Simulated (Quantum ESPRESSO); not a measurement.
# Pt(100) under a row of overlayers, part 5 of 12

Which overlayers raise and which lower the work function of Pt(100), and does electronegativity predict it?

Quantum ESPRESSO 7.5; plane-wave DFT, PBE, GBRV ultrasoft pseudopotentials.

So far. Step 6 (Relaxation with pw.x, Cu overlayer): The relaxation lowers the energy by 22 meV an atom. On the free atoms the largest force ends at 0.021 eV/Å. Step 7 (Ground state, Cu overlayer, with startingpot = atomic): The message is a late symptom: the SCF loop had diverged, with an estimated accuracy of 2.04e+04 Ry in its last cycle.

**9. Ground state, Cu overlayer**

The run with open boundaries is repeated, now from the density of the periodic run.

Input file Cu.esm.in:

```
&control
  prefix = 'Cu.esm'
  outdir = './out'
  pseudo_dir = './pseudo'
  calculation = 'scf'
  tprnfor = .true.
/
&system
  ibrav = 0
  nat = 6
  ntyp = 2
  ecutwfc = 40
  ecutrho = 200
  occupations = 'smearing'
  smearing = 'mv'
  degauss = 0.02
  assume_isolated = 'esm'
  esm_bc = 'bc1'
/
&electrons
  conv_thr = 1e-07
  mixing_beta = 0.4
  electron_maxstep = 120
  mixing_mode = 'local-TF'
  startingpot = 'file'
/
ATOMIC_SPECIES
  Pt  195.0840  pt_pbe_v1.4.uspp.F.UPF
  Cu  63.5460  cu_pbe_v1.2.uspp.F.UPF
CELL_PARAMETERS angstrom
  2.77185858225127 0.00000000000000 0.00000000000000
  0.00000000000000 2.77185858225127 0.00000000000000
  0.00000000000000 0.00000000000000 26.84000000000000
ATOMIC_POSITIONS crystal
  Pt  0.000000000000 0.000000000000 -0.193769756300
  Pt  0.500000000000 0.500000000000 -0.120744421000
  Pt  0.000000000000 0.000000000000 -0.047719085700
  Pt  0.500000000000 0.500000000000 0.027699660900
  Pt  0.000000000000 0.000000000000 0.102581162900
  Cu  0.000000000000 0.000000000000 0.193769756300
K_POINTS automatic
  10 10 1 0 0 0
```

Command:

```sh
> cp -r out/Cu.esm.pre.save out/Cu.esm.save
> OMP_NUM_THREADS=1 mpirun -n 4 pw.x -nk 4 -in Cu.esm.in > Cu.esm.out
```

Output:

```text
[banner, memory and clock lines left out]
Program PWSCF v.7.5 starts
[citation notice left out]

[...]
Message from routine setup:
[...]
bravais-lattice index     =            0
     lattice parameter (alat)  =       5.2381  a.u.
     unit-cell volume          =    1391.6219 (a.u.)^3
     number of atoms/cell      =            6
     number of atomic types    =            2
     number of electrons       =        99.00
     number of Kohn-Sham states=           60
     kinetic-energy cutoff     =      40.0000  Ry
     charge density cutoff     =     200.0000  Ry
     scf convergence threshold =      1.0E-07
     mixing beta               =       0.4000
     number of iterations used =            8  local-TF  mixing
     Exchange-correlation= SLA  PW   PBE  PBE
                           (   1   4   3   4   0   0   0)

     Effective Screening Medium Method
     Boundary Conditions: Vacuum-Slab-Vacuum
     total charge in unit cell        =   0.0000
     grid points for fit at edges     =        4

[...]
PseudoPot. # 1 for Pt read from file:
     ./pseudo/pt_pbe_v1.4.uspp.F.UPF
     Pseudo is Ultrasoft + core correction, Zval = 16.0
     Generated by new atomic code, or converted to UPF format
     Using radial grid of  985 points,  6 beta functions with:
                l(1) =   0
                l(2) =   0
                l(3) =   1
                l(4) =   1
                l(5) =   2
                l(6) =   2
     Q(r) pseudized with  8 coefficients,  rinner =    1.300   1.300   1.300
                                                       1.300   1.300

     PseudoPot. # 2 for Cu read from file:
     ./pseudo/cu_pbe_v1.2.uspp.F.UPF
     Pseudo is Ultrasoft + core correction, Zval = 19.0
     Generated by new atomic code, or converted to UPF format
     Using radial grid of  867 points,  6 beta functions with:
                l(1) =   0
                l(2) =   0
                l(3) =   1
                l(4) =   1
                l(5) =   2
                l(6) =   2
     Q(r) pseudized with  8 coefficients,  rinner =    1.150   1.150   1.150
                                                       1.150   1.150

     atomic species   valence    mass     pseudopotential
     Pt               16.00   195.08400     Pt( 1.00)
     Cu               19.00    63.54600     Cu( 1.00)

      8 Sym. Ops. (no inversion) found

[...]
number of k points=    21  Marzari-Vanderbilt smearing, width (Ry)=  0.0200
[...]
Dense  grid:    66601 G-vectors     FFT dimensions: (  24,  24, 240)

     Smooth grid:    47617 G-vectors     FFT dimensions: (  24,  24, 216)

     The initial density is read from file :
     ./out/Cu.esm.save/charge-density

     negative rho (up, down):  8.964E-01 0.000E+00
     Starting wfcs are   73 randomized atomic wfcs

     per-process dynamical memory:    82.4 Mb

     Self-consistent Calculation

     iteration #  1     ecut=    40.00 Ry     beta= 0.40
     Davidson diagonalization with overlap
     c_bands:  4 eigenvalues not converged
     c_bands:  3 eigenvalues not converged
     c_bands:  5 eigenvalues not converged
     c_bands:  5 eigenvalues not converged
     c_bands:  2 eigenvalues not converged
     c_bands:  2 eigenvalues not converged
     ethr =  1.00E-05,  avg # of iterations = 41.9

     negative rho (up, down):  8.954E-01 0.000E+00

     total energy              =   -1457.02806250 Ry
     estimated scf accuracy    <       5.23790938 Ry

     iteration #  2     ecut=    40.00 Ry     beta= 0.40
[...]
negative rho (up, down):  8.962E-01 0.000E+00

[...]
total energy              =   -1457.07351335 Ry
     estimated scf accuracy    <       0.67980481 Ry

     iteration #  3     ecut=    40.00 Ry     beta= 0.40
[...]
negative rho (up, down):  8.975E-01 0.000E+00

[...]
total energy              =   -1457.08027200 Ry
     estimated scf accuracy    <       0.11833623 Ry

     iteration #  4     ecut=    40.00 Ry     beta= 0.40
[...]
negative rho (up, down):  8.978E-01 0.000E+00

[...]
total energy              =   -1457.08163939 Ry
     estimated scf accuracy    <       0.00499420 Ry

     iteration #  5     ecut=    40.00 Ry     beta= 0.40
[...]
c_bands:  1 eigenvalues not converged
     c_bands:  1 eigenvalues not converged
     c_bands:  1 eigenvalues not converged
     c_bands:  1 eigenvalues not converged
     c_bands:  2 eigenvalues not converged
[...]
negative rho (up, down):  8.980E-01 0.000E+00

[...]
total energy              =   -1457.08161371 Ry
     estimated scf accuracy    <       0.00114450 Ry

     iteration #  6     ecut=    40.00 Ry     beta= 0.40
[...]
c_bands:  1 eigenvalues not converged
[...]
negative rho (up, down):  8.976E-01 0.000E+00

[...]
total energy              =   -1457.08206946 Ry
     estimated scf accuracy    <       0.00570558 Ry

[...]
iteration # 20     ecut=    40.00 Ry     beta= 0.40
[...]
negative rho (up, down):  8.964E-01 0.000E+00

[...]
total energy              =   -1457.08230158 Ry
     estimated scf accuracy    <       0.00000149 Ry

     iteration # 21     ecut=    40.00 Ry     beta= 0.40
[...]
negative rho (up, down):  8.964E-01 0.000E+00

[...]
total energy              =   -1457.08230027 Ry
     estimated scf accuracy    <       0.00000034 Ry

     iteration # 22     ecut=    40.00 Ry     beta= 0.40
[...]
negative rho (up, down):  8.964E-01 0.000E+00

[...]
total energy              =   -1457.08230291 Ry
     estimated scf accuracy    <       0.00000030 Ry

     iteration # 23     ecut=    40.00 Ry     beta= 0.40
[...]
negative rho (up, down):  8.964E-01 0.000E+00

[...]
End of self-consistent calculation

          k = 0.0000 0.0000 0.0000 (  6007 PWs)   bands (ev):

  -116.5094 -73.9646 -73.8902 -73.8902 -57.9396 -57.7620 -57.7007 -57.7007
   -57.6165 -57.6165 -57.6155 -57.5432 -57.5432 -57.2383 -57.1378 -57.1378
   -57.0248 -57.0248 -56.9420 -14.6093 -13.3901 -12.0432 -11.5355 -11.2850
   -11.2474 -10.6852  -9.9386  -9.6919  -9.2385  -8.8745  -8.3861  -8.3861
    -8.0378  -7.6239  -7.6239  -7.4365  -7.3664  -7.1167  -6.7310  -6.7310
    -6.7258  -6.3670  -6.2817  -6.2817  -6.1272  -5.9638  -5.9364  -5.4616
    -5.3734  -5.3734  -5.0004  -4.8773  -4.7057  -4.7057  -4.5935  -3.3943
    -1.1339  -0.1412   0.5852   1.5515

          k = 0.0000 0.1000 0.0000 (  5981 PWs)   bands (ev):

  -116.5093 -73.9645 -73.8922 -73.8901 -57.9334 -57.7789 -57.7072 -57.6962
   -57.6552 -57.6152 -57.6034 -57.5659 -57.5425 -57.2366 -57.1607 -57.1363
   -57.0480 -57.0231 -56.9399 -14.3524 -13.1650 -11.8502 -11.3506 -11.1111
   -11.0544 -10.5230  -9.8228  -9.5697  -9.1615  -8.7478  -8.4656  -8.3265
    -8.2047  -7.7285  -7.6655  -7.6443  -7.3202  -7.1858  -6.8975  -6.7661
    -6.6358  -6.4572  -6.4555  -6.3951  -6.1654  -5.9343  -5.8828  -5.8425
    -5.6336  -5.2034  -5.1585  -5.0248  -4.9891  -4.6608  -3.8187  -2.3387
    -0.9239   0.0527   0.8035   1.7119

[...]
the Fermi energy is    -4.9682 ev

!    total energy              =   -1457.08231357 Ry
     estimated scf accuracy    <       0.00000009 Ry
     smearing contrib. (-TS)   =       0.00072881 Ry
     internal energy E=F+TS    =   -1457.08304237 Ry

     The total energy is F=E-TS. E is the sum of the following terms:
     one-electron contribution =   34812.34444685 Ry
     hartree contribution      =  -17416.08613175 Ry
     xc contribution           =    -323.10762532 Ry
     ewald contribution        =  -18530.23373215 Ry

     convergence has been achieved in  23 iterations

     negative rho (up, down):  8.964E-01 0.000E+00

     Forces acting on atoms (cartesian axes, Ry/au):

     atom    1 type  1   force =     0.00000000    0.00000000   -0.00395653
     atom    2 type  1   force =     0.00000000    0.00000000   -0.00843718
     atom    3 type  1   force =     0.00000000    0.00000000    0.01415004
     atom    4 type  1   force =     0.00000000    0.00000000   -0.00017611
     atom    5 type  1   force =     0.00000000    0.00000000   -0.00068805
     atom    6 type  2   force =     0.00000000    0.00000000   -0.00093529

     Total force =     0.016984     Total SCF correction =     0.003413
     SCF correction compared to forces is large: reduce conv_thr to get better values

[...]
```

Elapsed: 2.1 min, on 4 MPI ranks of Arm Neoverse V2, shared host; peak memory 0.65 GiB; 8.2 min of CPU time.

This step gave:

| Item | Value |
| --- | --- |
| free energy | -19824.6148 eV |
| Fermi energy | -4.968 eV |
| vacuum line at the lower end of the cell, over the Fermi level | 5.672 eV |
| vacuum line at the upper end of the cell, over the Fermi level | 4.264 eV |

The potential energy, planar mean oscillates, so the rows of the table below give means over windows of 2.02 Å about each position, cut where the curve ends. Its maxima inside the range that stand out by 2 % of the span (Å: eV): -4.2: -2.34, -2.2: -2.66, -0.2: -1.96, 1.8: -1.97, 4.0: 2.72. Its minima: -5.1: -20.8, -3.2: -21.4, -1.2: -21.3, 0.8: -21.3, 2.8: -20.9, 5.3: -16.3.

Electrostatic potential energy of an electron; zero at the Fermi level. Table of potential energy, planar mean by z; means over each step:

```csv
z (Å),"potential energy, planar mean (eV)"
-12.41,5.67
-10.39,5.67
-8.37,5.64
-6.35,-1.29
-4.33,-12.3
-2.31,-12.7
-0.29,-11.8
1.73,-11.8
3.75,-5.13
5.77,-5.04
7.79,4.15
9.81,4.26
11.83,4.26
```

The covered face stands at 4.26 eV against 5.70 eV when clean.

Inside the slab this potential holds the local part of the pseudopotentials, which can be repulsive at the nuclei; only its value in the vacuum has a meaning of its own.

**10. Projections on atomic orbitals, Cu overlayer**

Input file Cu.pdos.in:

```
&projwfc
  prefix = 'Cu.esm'
  outdir = './out'
  filpdos = 'Cu.pdos'
  Emin = -12.968
  Emax = -0.968
  DeltaE = 0.1
  ngauss = 0
  degauss = 0.01
/
```

Command:

```sh
> OMP_NUM_THREADS=1 mpirun -n 4 projwfc.x -in Cu.pdos.in > Cu.pdos.out
```

Output:

```text
[banner, memory and clock lines left out]
Program PROJWFC v.7.5 starts

          URL

     ./out/Cu.esm.save/

     IMPORTANT: XC functional enforced from input :
     Exchange-correlation= PBE
                           (   1   4   3   4   0   0   0)
     Any further DFT definition will be discarded
     Please, verify this is what you really want

     negative rho (up, down):  8.964E-01 0.000E+00

     Gaussian broadening (read from input): ngauss,degauss=   0    0.010000

     Calling projwave ....
     one sub-group per band group will be used

     linear algebra parallelized on   4 procs

  Problem Sizes
  natomwfc =           73
  nx       =           37
  nbnd     =           60
  nkstot   =           21
  npwx     =         1588
  nkb      =          108

     Atomic states used for projection
     (read from pseudopotential files):

     state #   1: atom   1 (Pt ), wfc  1 (l=1 m= 1)
     state #   2: atom   1 (Pt ), wfc  1 (l=1 m= 2)
     state #   3: atom   1 (Pt ), wfc  1 (l=1 m= 3)
     state #   4: atom   1 (Pt ), wfc  2 (l=2 m= 1)
     state #   5: atom   1 (Pt ), wfc  2 (l=2 m= 2)
     state #   6: atom   1 (Pt ), wfc  2 (l=2 m= 3)
     state #   7: atom   1 (Pt ), wfc  2 (l=2 m= 4)
     state #   8: atom   1 (Pt ), wfc  2 (l=2 m= 5)
     state #   9: atom   1 (Pt ), wfc  3 (l=0 m= 1)
     state #  10: atom   1 (Pt ), wfc  4 (l=1 m= 1)
     state #  11: atom   1 (Pt ), wfc  4 (l=1 m= 2)
     state #  12: atom   1 (Pt ), wfc  4 (l=1 m= 3)
     state #  13: atom   2 (Pt ), wfc  1 (l=1 m= 1)
     state #  14: atom   2 (Pt ), wfc  1 (l=1 m= 2)
     state #  15: atom   2 (Pt ), wfc  1 (l=1 m= 3)
     state #  16: atom   2 (Pt ), wfc  2 (l=2 m= 1)
     state #  17: atom   2 (Pt ), wfc  2 (l=2 m= 2)
     state #  18: atom   2 (Pt ), wfc  2 (l=2 m= 3)
     state #  19: atom   2 (Pt ), wfc  2 (l=2 m= 4)
     state #  20: atom   2 (Pt ), wfc  2 (l=2 m= 5)
     state #  21: atom   2 (Pt ), wfc  3 (l=0 m= 1)
     state #  22: atom   2 (Pt ), wfc  4 (l=1 m= 1)
     state #  23: atom   2 (Pt ), wfc  4 (l=1 m= 2)
     state #  24: atom   2 (Pt ), wfc  4 (l=1 m= 3)
     state #  25: atom   3 (Pt ), wfc  1 (l=1 m= 1)
     state #  26: atom   3 (Pt ), wfc  1 (l=1 m= 2)
     state #  27: atom   3 (Pt ), wfc  1 (l=1 m= 3)
     state #  28: atom   3 (Pt ), wfc  2 (l=2 m= 1)
     state #  29: atom   3 (Pt ), wfc  2 (l=2 m= 2)
     state #  30: atom   3 (Pt ), wfc  2 (l=2 m= 3)
     state #  31: atom   3 (Pt ), wfc  2 (l=2 m= 4)
     state #  32: atom   3 (Pt ), wfc  2 (l=2 m= 5)
     state #  33: atom   3 (Pt ), wfc  3 (l=0 m= 1)
     state #  34: atom   3 (Pt ), wfc  4 (l=1 m= 1)
     state #  35: atom   3 (Pt ), wfc  4 (l=1 m= 2)
     state #  36: atom   3 (Pt ), wfc  4 (l=1 m= 3)
     state #  37: atom   4 (Pt ), wfc  1 (l=1 m= 1)
     state #  38: atom   4 (Pt ), wfc  1 (l=1 m= 2)
     state #  39: atom   4 (Pt ), wfc  1 (l=1 m= 3)
     state #  40: atom   4 (Pt ), wfc  2 (l=2 m= 1)
     state #  41: atom   4 (Pt ), wfc  2 (l=2 m= 2)
     state #  42: atom   4 (Pt ), wfc  2 (l=2 m= 3)
     state #  43: atom   4 (Pt ), wfc  2 (l=2 m= 4)
     state #  44: atom   4 (Pt ), wfc  2 (l=2 m= 5)
     state #  45: atom   4 (Pt ), wfc  3 (l=0 m= 1)
     state #  46: atom   4 (Pt ), wfc  4 (l=1 m= 1)
     state #  47: atom   4 (Pt ), wfc  4 (l=1 m= 2)
     state #  48: atom   4 (Pt ), wfc  4 (l=1 m= 3)
     state #  49: atom   5 (Pt ), wfc  1 (l=1 m= 1)
     state #  50: atom   5 (Pt ), wfc  1 (l=1 m= 2)
     state #  51: atom   5 (Pt ), wfc  1 (l=1 m= 3)
     state #  52: atom   5 (Pt ), wfc  2 (l=2 m= 1)
     state #  53: atom   5 (Pt ), wfc  2 (l=2 m= 2)
     state #  54: atom   5 (Pt ), wfc  2 (l=2 m= 3)
     state #  55: atom   5 (Pt ), wfc  2 (l=2 m= 4)
     state #  56: atom   5 (Pt ), wfc  2 (l=2 m= 5)
     state #  57: atom   5 (Pt ), wfc  3 (l=0 m= 1)
     state #  58: atom   5 (Pt ), wfc  4 (l=1 m= 1)
     state #  59: atom   5 (Pt ), wfc  4 (l=1 m= 2)
     state #  60: atom   5 (Pt ), wfc  4 (l=1 m= 3)
     state #  61: atom   6 (Cu ), wfc  1 (l=0 m= 1)
     state #  62: atom   6 (Cu ), wfc  2 (l=1 m= 1)
     state #  63: atom   6 (Cu ), wfc  2 (l=1 m= 2)
     state #  64: atom   6 (Cu ), wfc  2 (l=1 m= 3)
     state #  65: atom   6 (Cu ), wfc  3 (l=2 m= 1)
     state #  66: atom   6 (Cu ), wfc  3 (l=2 m= 2)
     state #  67: atom   6 (Cu ), wfc  3 (l=2 m= 3)
     state #  68: atom   6 (Cu ), wfc  3 (l=2 m= 4)
     state #  69: atom   6 (Cu ), wfc  3 (l=2 m= 5)
     state #  70: atom   6 (Cu ), wfc  4 (l=0 m= 1)
     state #  71: atom   6 (Cu ), wfc  5 (l=1 m= 1)
     state #  72: atom   6 (Cu ), wfc  5 (l=1 m= 2)
     state #  73: atom   6 (Cu ), wfc  5 (l=1 m= 3)

[... projections of each state ...]
Lowdin Charges:

     Atom #   1: total charge =  15.9701, s =  0.4473,
     Atom #   1: total charge =  15.9701, p =  6.7817, pz=  2.1811, px=  2.3003, py=  2.3003,
     Atom #   1: total charge =  15.9701, d =  8.7412, dz2=  1.8385, dxz=  1.7560, dyz=  1.7560, dx2-y2=  1.5824, dxy=  1.8081,
     Atom #   2: total charge =  16.0099, s =  0.3538,
     Atom #   2: total charge =  16.0099, p =  7.0263, pz=  2.3613, px=  2.3325, py=  2.3325,
     Atom #   2: total charge =  16.0099, d =  8.6298, dz2=  1.8300, dxz=  1.6450, dyz=  1.6450, dx2-y2=  1.6725, dxy=  1.8373,
     Atom #   3: total charge =  15.9863, s =  0.3504,
     Atom #   3: total charge =  15.9863, p =  6.9940, pz=  2.3359, px=  2.3291, py=  2.3291,
     Atom #   3: total charge =  15.9863, d =  8.6420, dz2=  1.8176, dxz=  1.6644, dyz=  1.6644, dx2-y2=  1.6825, dxy=  1.8131,
     Atom #   4: total charge =  16.0101, s =  0.3551,
     Atom #   4: total charge =  16.0101, p =  7.0048, pz=  2.3454, px=  2.3297, py=  2.3297,
     Atom #   4: total charge =  16.0101, d =  8.6503, dz2=  1.8068, dxz=  1.6814, dyz=  1.6814, dx2-y2=  1.6477, dxy=  1.8331,
     Atom #   5: total charge =  16.1844, s =  0.4417,
     Atom #   5: total charge =  16.1844, p =  7.0334, pz=  2.3743, px=  2.3296, py=  2.3296,
     Atom #   5: total charge =  16.1844, d =  8.7093, dz2=  1.7223, dxz=  1.7707, dyz=  1.7707, dx2-y2=  1.5847, dxy=  1.8608,
     Atom #   6: total charge =  18.6669, s =  2.5375,
     Atom #   6: total charge =  18.6669, p =  6.6233, pz=  2.1612, px=  2.2310, py=  2.2310,
     Atom #   6: total charge =  18.6669, d =  9.5061, dz2=  1.8631, dxz=  1.9197, dyz=  1.9197, dx2-y2=  1.8700, dxy=  1.9336,
     Spilling Parameter:   0.0017

Note: The following floating-point exceptions are signalling: IEEE_DIVIDE_BY_ZERO IEEE_UNDERFLOW_FLAG
Note: The following floating-point exceptions are signalling: IEEE_DIVIDE_BY_ZERO IEEE_UNDERFLOW_FLAG
Note: The following floating-point exceptions are signalling: IEEE_DIVIDE_BY_ZERO IEEE_UNDERFLOW_FLAG
Note: The following floating-point exceptions are signalling: IEEE_DIVIDE_BY_ZERO IEEE_UNDERFLOW_FLAG
```

Run time: 1.6 s. Hardware: 4 MPI ranks; peak memory 0.09 GiB.

This step gave:

| Property | Result |
| --- | --- |
| spilling of the projection | 0.0017 |

Projected DOS an atom over height of the atomic layer and energy from the Fermi level. Columns are the atomic layers from the bottom up.

Ten even steps from '_' (0.01 states/eV) to '@' (6.51 states/eV), each cell a mean:
```
____________
____________
..........__
::::--::::__
--::..::--..
--......::::
--..::::::@@
--..::....%%
::....::::##
--....::----
::::::::::..
::----::--__
....::..::__
..::::::--__
..::..::..__
..::..::..__
..::..::..__
__::::::____
__......____
____..______
____________
____________
```
Columns: height of the atomic layer (Å) from -5.20 to 5.20 (not evenly spaced); rows upwards: energy from the Fermi level (eV) from -8.00 to 1.40.

The atomic orbitals miss 0.2 % of the occupied states; for empty states the projections can miss much more.

(Continued in part 6 of 12.)

[Logs are printed without paths, hosts, clocks, repeated set-up lines and the standing remarks that a program may print on its own settings, such as how far it seeks lower states.]

[Hosts, paths, dates, database ids (printed as entryN), source tags and the programs' standing remarks are cut or masked in the printed files.]

[Maps of the electrostatic potential energy from the unnamed code leave out the sawtooth potential of an applied field or a dipole correction, so their vacuum need not be flat; planar profiles and work functions include it.]
